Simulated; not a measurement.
Records of electronic-structure calculations.

## C(110) slab, H on the bottom face, stepped (201 atoms): cost and accuracy of settings

The cell holds 201 atoms: 177 C and 24 H. Cell: a = 10.089 Å, b = 10.701 Å, c = 19.718 Å, α = 90.0°, β = 90.0°, γ = 90.0°. It derives from C (diamond-structure). diamond-structure C (a = 3.567 A), (110) slab of 8 atomic planes, 4 x 3 surface cells, H on the broken bonds of the bottom face, 10 A of vacuum; the top repeat layer removed from half of the cell (two steps); displaced by a Gaussian of 0.02 A. Regions: slab, 177 atoms (177 C); hydrogen, 24 atoms (24 H). Vacuum lies along c.

```
method                                           : Kohn-Sham DFT, PBE+D4, PAW (set soft_2), plane waves (and 3 further levels or steps)
program                                          : unnamed code
settings of one run                              : cutoff 420 eV, 1×1×1 k-mesh, Fermi-Dirac occupations, smearing width 0.025 eV, threads 4, repeats 1×1×1
cost                                             : 10 runs, 21 min in all on 4 threads of AMD EPYC 7R43, shared host (the runs of this entry)
notes                                            : One k-point samples the zone, so gaps and level spacings can miss the band edges. The program’s warnings: xc potential rough in thin density. At 201 atoms the run with support functions medium takes roughly 2.4 times the time of plane waves (whose run also made extra analyses, so the like-for-like ratio is larger), in 18 SCF cycles against 18. The geometry was built by rule, was displaced at random and isn’t relaxed at this level: its force components are 1.3 eV/Å r.m.s. Beside vacuum, support functions can miss their usual error bounds without a warning. [rest of the remark cut]
free energy per atom                             : -222.6634 eV/atom
r.m.s. force component                           : 1.296 eV/Å
spacing of highest filled and lowest empty level : 0.3431 eV
wall time of the 10 DFT runs                     : 21 min
```

Tightening the reference moves its forces by 0.17 % with a cutoff of 600 eV, 1.3 % with cutting off the images along the normal and 1.0e-4 % with the preset high at the same cutoff, so it isn't converged in the treatment of images. No finished run tests a denser k-mesh on its own, so convergence there is open. Of the other numerical variants, support functions medium (0.20 %) stays within 1 % of the reference; cutoff 300 eV (4.1 %) lies over 1 %. Accuracy high and accuracy = "medium" and scf.algorithm = "density_mixing" had no effect here: forces stay within 0.002 meV/Å and the energy within 0.002 meV/atom.

[Logs are printed without paths, hosts, clocks, repeated set-up lines and the standing remarks that a program may print on its own settings, such as how far it seeks lower states.]

[Hosts, paths, dates, database ids (printed as entryN), source tags and the programs' standing remarks are cut or masked in the printed files.]
